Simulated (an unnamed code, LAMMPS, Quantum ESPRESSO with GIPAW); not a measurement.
# Ge10Na4O22: from melt to NMR spectrum, part 3 of 3

LAMMPS, the unnamed code and Quantum ESPRESSO with GIPAW; PBE.

So far. Step 3 (Electric field gradients): ELF in the ab plane at fractional z = 0.936, with atoms of Ge and Na and O within 0.2 Å of it. It is the smooth field of the valence electrons, not physical close to the nuclei.

## (5) Magnetic response

Level of this step: DFT, PBE, plane-wave PAW (pslibrary 1.0.0 recipes), scalar-relativistic, GIPAW shieldings (Quantum ESPRESSO with GIPAW).

Linear response to a magnetic field of long wavelength gives the induced current, and from it the shielding tensor of every atom at once.

nmr.in reads:

```
&inputgipaw
  job = 'nmr'
  prefix = 'x'
  tmp_dir = './tmp/'
  restart_mode = 'from_scratch'
  verbosity = 'low'
  q_gipaw = 0.01
  spline_ps = .true.
  conv_threshold = 1.0d-12
  use_nmr_macroscopic_shape = .false.
  pawproj(1) = .true.
  pawproj(2) = .true.
  pawproj(3) = .true.
/
```

Run with:

```bash
> mpirun -np 4 gipaw.x -in nmr.in > nmr.out
```

The log of the run:

```text
[banner, memory and clock lines left out]
[a note of our patched build left out]

     Parallelizing q-star over 1 images

     IMPORTANT: XC functional enforced from input :
     Exchange-correlation= PBE
                           (   1   4   3   4   0   0   0)
     Any further DFT definition will be discarded
     Please, verify this is what you really want

     Check: negative core charge=   -0.000001
[...]
alpha_pv=     99.8485 eV

     spline_ps is .false., expect some extrapolation errors

     q-space interpolation up to    84.00 Rydberg

     GIPAW job: nmr
     NMR macroscopic correction: no
[...]
Computing the magnetic susceptibility     isolve=0    ethr=  0.1000E-11
     Starting from scratch
     k-point #    1 of     1      pool #  1

     End of magnetic susceptibility calculation

     f-sum rule (1st term):
          -209.7562          0.5234          0.3309
             0.5333       -209.5189          0.4189
             0.3177          0.4324       -209.7554

     f-sum rule (2nd term):
            -5.2120         -0.0097         -0.0002
            -0.0091         -5.1993          0.0029
             0.0004          0.0031         -5.2191

     f-sum rule (should be  -215.0227):
          -214.9681          0.5136          0.3306
             0.5242       -214.7182          0.4218
             0.3180          0.4355       -214.9745

[... susceptibilities left out ...]
     Contributions to the NMR chemical shifts: -------------------------------

     Macroscopic shape contribution in ppm:                    0.00
             0.0000          0.0000          0.0000
             0.0000          0.0000          0.0000
             0.0000          0.0000          0.0000

     Core contribution in ppm:

     Atom  1  Ge  pos: (  0.360171  0.877380  0.213377)  core sigma:        2451.73
     Atom  2  Ge  pos: (  0.019948  0.495932  0.704593)  core sigma:        2451.73
     Atom  3  Ge  pos: (  0.890460  0.430208  0.186528)  core sigma:        2451.73
     Atom  4  Ge  pos: (  0.970591  0.781906  0.262574)  core sigma:        2451.73
     Atom  5  Ge  pos: (  0.496503  0.492601  0.246336)  core sigma:        2451.73
[...]
Atom 10  Ge  pos: (  0.511094  0.212527  0.921183)  core sigma:        2451.73
     Atom 11  Na  pos: (  0.052772  0.149446  0.016952)  core sigma:         377.27
     Atom 12  Na  pos: (  0.730123  0.074326  0.326526)  core sigma:         377.27
     Atom 13  Na  pos: (  0.158449  0.305854  0.375229)  core sigma:         377.27
     Atom 14  Na  pos: (  0.685284  0.723603  0.912655)  core sigma:         377.27
     Atom 15  O   pos: (  0.929196  0.656313  0.743338)  core sigma:         271.07
     Atom 16  O   pos: (  0.984596  0.049524  0.769860)  core sigma:         271.07
     Atom 17  O   pos: (  0.471509  0.010167  0.411850)  core sigma:         271.07
     Atom 18  O   pos: (  0.836981  0.849952  0.125308)  core sigma:         271.07
     Atom 19  O   pos: (  0.906997  0.853058  0.455880)  core sigma:         271.07
[...]
Atom 36  O   pos: (  0.392510  0.667254  0.186691)  core sigma:         271.07

     Bare contribution in ppm:

     Atom  1  Ge  pos: (  0.360171  0.877380  0.213377)  bare sigma:          26.66
[...]
Atom  2  Ge  pos: (  0.019948  0.495932  0.704593)  bare sigma:          26.13
[...]
Atom  3  Ge  pos: (  0.890460  0.430208  0.186528)  bare sigma:          26.96
[...]
Atom  4  Ge  pos: (  0.970591  0.781906  0.262574)  bare sigma:          26.82
[...]
Atom  5  Ge  pos: (  0.496503  0.492601  0.246336)  bare sigma:          26.27
[...]
Atom 10  Ge  pos: (  0.511094  0.212527  0.921183)  bare sigma:          25.75
[...]
Atom 11  Na  pos: (  0.052772  0.149446  0.016952)  bare sigma:         124.07
[...]
Atom 12  Na  pos: (  0.730123  0.074326  0.326526)  Total sigma:         536.06
[...]
Na     12    anisotropy:     37.97    eta:    0.6870
[...]
Atom 13  Na  pos: (  0.158449  0.305854  0.375229)  Total sigma:         557.69
[...]
Na     13    anisotropy:     32.37    eta:    0.5914
[...]
Atom 14  Na  pos: (  0.685284  0.723603  0.912655)  Total sigma:         555.31
[...]
Na     14    anisotropy:    -13.39    eta:    0.9853
[...]
Atom 15  O   pos: (  0.929196  0.656313  0.743338)  Total sigma:         148.99
[...]
O      15    anisotropy:    -98.26    eta:    0.4751
[...]
Atom 16  O   pos: (  0.984596  0.049524  0.769860)  Total sigma:         167.61
[...]
O      16    anisotropy:     70.44    eta:    0.3914
[...]
Atom 17  O   pos: (  0.471509  0.010167  0.411850)  Total sigma:         135.36
[...]
O      17    anisotropy:   -109.78    eta:    0.3727
[...]
Atom 18  O   pos: (  0.836981  0.849952  0.125308)  Total sigma:         189.58
[...]
O      18    anisotropy:     96.00    eta:    0.8674
[...]
Atom 19  O   pos: (  0.906997  0.853058  0.455880)  Total sigma:         144.01
[...]
O      19    anisotropy:     54.38    eta:    0.8828
[...]
Atom 20  O   pos: (  0.155896  0.926136  0.185869)  Total sigma:         170.50
[...]
O      20    anisotropy:     78.70    eta:    0.6537
[...]
Atom 21  O   pos: (  0.503110  0.026039  0.080078)  Total sigma:         126.62
[...]
O      21    anisotropy:   -105.74    eta:    0.9715
[...]
Atom 22  O   pos: (  0.208681  0.476826  0.607063)  Total sigma:         149.79
[...]
O      22    anisotropy:     92.71    eta:    0.8855
[...]
Atom 23  O   pos: (  0.694258  0.521499  0.172243)  Total sigma:         140.95
[...]
O      23    anisotropy:   -107.19    eta:    0.9566
[...]
Atom 24  O   pos: (  0.893054  0.336352  0.629354)  Total sigma:         152.73
[...]
O      24    anisotropy:     34.57    eta:    0.7956
[...]
Atom 25  O   pos: (  0.491740  0.446668  0.454007)  Total sigma:         170.18
[...]
O      25    anisotropy:    109.15    eta:    0.8786
[...]
Atom 26  O   pos: (  0.214869  0.831862  0.569906)  Total sigma:         129.93
[...]
O      26    anisotropy:     96.00    eta:    0.9038
[...]
Atom 27  O   pos: (  1.013679  0.574924  0.287657)  Total sigma:         153.76
[...]
O      27    anisotropy:     44.01    eta:    0.5676
[...]
Atom 28  O   pos: (  0.926447  0.249858  0.274327)  Total sigma:         173.21
[...]
O      28    anisotropy:   -182.36    eta:    0.9527
[...]
Atom 29  O   pos: (  0.035061  0.424966  0.902055)  Total sigma:         141.68
[...]
O      29    anisotropy:   -122.09    eta:    0.8541
[...]
Atom 30  O   pos: (  0.727921  0.225407  0.914865)  Total sigma:          68.68
[...]
O      30    anisotropy:   -112.40    eta:    0.5556
[...]
Atom 31  O   pos: (  0.490057  0.719732  0.678831)  Total sigma:         145.75
[...]
O      31    anisotropy:   -120.70    eta:    0.6694
[...]
Atom 32  O   pos: (  0.499716  0.417666  0.807939)  Total sigma:         141.46
[...]
O      32    anisotropy:   -107.19    eta:    0.8112
[...]
Atom 33  O   pos: (  0.668143  0.054777  0.622850)  Total sigma:         130.34
[...]
O      33    anisotropy:    -70.97    eta:    0.9641
[...]
Atom 34  O   pos: (  0.379592  0.113512  0.776465)  Total sigma:          62.58
[...]
O      34    anisotropy:    114.25    eta:    0.2474
[...]
Atom 35  O   pos: (  0.395797  0.324994  0.156727)  Total sigma:         133.04
[...]
O      35    anisotropy:    -99.53    eta:    0.5356
[...]
Atom 36  O   pos: (  0.392510  0.667254  0.186691)  Total sigma:         181.87
[...]
O      36    anisotropy:     86.34    eta:    0.6168
[...]
```

This build of gipaw.x prints that it isn't audited and that its numbers are no references by themselves.

The f-sum rule, a check on cutoff and mesh, is missed by at most 0.30 electrons on its diagonal, or 0.008 an atom. Its off-diagonal terms don't vanish on a single k-point.

A miss over 0.008 electrons an atom is taken as too large, so these shieldings are not used. Thin k sampling, cutoff and PAW data all enter the sum rule, and none was varied here.

## (6) Sites, surroundings and quadrupolar couplings

The field gradients don't hang on that run, so they can still be read by class. Neighbours count within bond cut-offs, each next neighbour once. C_Q is for 23Na, 17O and 73Ge.

```csv
atom,surroundings,further,mean bond (Å),bridge angle (°),C_Q (MHz),η_Q
Ge1,Ge[4],next 4 Ge,1.770,137,-19.74,0.55
Ge2,Ge[4],next 4 Ge,1.773,130,-6.58,0.60
Ge3,Ge[4],next 3 Ge,1.783,133,48.4,0.16
Ge4,Ge[4],next 3 Ge,1.773,126,49.1,0.44
Ge5,Ge[4],next 4 Ge,1.779,138,-5.38,0.44
Ge6,Ge[4],next 4 Ge,1.764,130,18.32,0.63
Ge7,Ge[4],next 4 Ge,1.791,140,-27.2,0.95
Ge8,Ge[4],next 4 Ge,1.772,124,-25.6,0.76
Ge9,Ge[5],next 5 Ge,1.863,137,16.36,0.52
Ge10,Ge[5],next 5 Ge,1.882,127,22.3,0.52
Na11,Na[6],-,2.476,-,-2.40,0.55
Na12,Na[6],-,2.479,-,-4.51,0.56
Na13,Na[5],-,2.654,-,-4.01,0.78
Na14,Na[6],-,2.565,-,-3.28,0.68
O15,bridging Ge-O-Ge,near 1 Na,1.783,124,-7.31,0.85
O16,bridging Ge-O-Ge,near 1 Na,1.787,123,-7.34,0.70
O17,bridging Ge-O-Ge,near 1 Na,1.803,137,-8.21,0.33
O18,non-bridging Ge-O,near 3 Na,1.696,-,-7.41,0.06
O19,bridging Ge-O-Ge,near 1 Na,1.779,126,-7.02,0.69
O20,bridging Ge-O-Ge,near 1 Na,1.793,132,-7.07,0.69
O21,bridging Ge-O-Ge,near 2 Na,1.857,131,-7.47,0.64
O22,bridging Ge-O-Ge,near 1 Na,1.800,139,-8.34,0.57
O23,bridging Ge-O-Ge,near 1 Na,1.794,139,-8.83,0.49
O24,bridging Ge-O-Ge,near 1 Na,1.789,117,-7.33,0.82
O25,bridging Ge-O-Ge,-,1.792,143,-9.03,0.34
O26,bridging Ge-O-Ge,-,1.805,146,-8.50,0.37
O27,bridging Ge-O-Ge,near 1 Na,1.787,119,-6.57,0.99
O28,non-bridging Ge-O,near 3 Na,1.701,-,-7.44,0.20
O29,bridging Ge-O-Ge,near 1 Na,1.791,140,-8.05,0.52
O30,bridging Ge-O-Ge,-,1.789,113,7.61,0.76
O31,bridging Ge-O-Ge,near 1 Na,1.814,133,-8.43,0.53
O32,bridging Ge-O-Ge,-,1.849,145,-8.95,0.23
O33,bridging Ge-O-Ge,near 1 Na,1.832,144,-8.77,0.21
O34,bridging Ge-O-Ge,near 1 Na,1.830,123,-8.37,0.76
O35,bridging Ge-O-Ge,near 1 Na,1.822,122,-7.88,0.90
O36,bridging Ge-O-Ge,near 1 Na,1.778,148,-9.16,0.22
```

## (7) Summary of results

| Property | Result |
| --- | --- |
| non-bridging anions per network cation | 0.20 |
| 23Na, Na with 6 neighbours | 3 atoms, mean P_Q 3.59 MHz |
| 23Na, Na with 5 neighbours | 1 atom, mean P_Q 4.40 MHz |
| 17O, bridging Ge-O-Ge | 20 atoms, mean P_Q 8.49 MHz |
| 17O, non-bridging Ge-O | 2 atoms, mean P_Q 7.45 MHz |
| 73Ge, Ge with 4 neighbours | 8 atoms, mean P_Q 26.37 MHz |
| 73Ge, Ge with 5 neighbours | 2 atoms, mean P_Q 20.22 MHz |

The shieldings were not obtained, since the f-sum rule is missed by 0.30 electrons; the structure and its quadrupolar couplings stand. Non-bridging oxygens have smaller couplings than bridging ones (mean P_Q 7.5 against 8.5 MHz). The cell grew by 3.1 % in volume. A cell this small, quenched at 100 K/ps, samples local units but gives no reliable shares of them. Strain and the lack of motion tend to raise the couplings of tetrahedral and modifier sites above measured ones. In tests on four oxide crystals this set-up gave field gradients 4 to 9 % above those of a second PAW code at oxygen, and 6 % below at Al in corundum.

[Banner, clock, file and message-heading lines were taken out of the pw.x and gipaw.x logs.]

[Logs are printed without paths, hosts, clocks, repeated set-up lines and the standing remarks that a program may print on its own settings, such as how far it seeks lower states.]

[Hosts, paths, dates, database ids (printed as entryN), source tags and the programs' standing remarks are cut or masked in the printed files.]

[Where a shifted k mesh is named, it is that of the shielding runs; field gradients and relaxations by the unnamed code can have run on the unshifted mesh.]

[This study's Quantum ESPRESSO runs used a patched development version (8.0dev).]
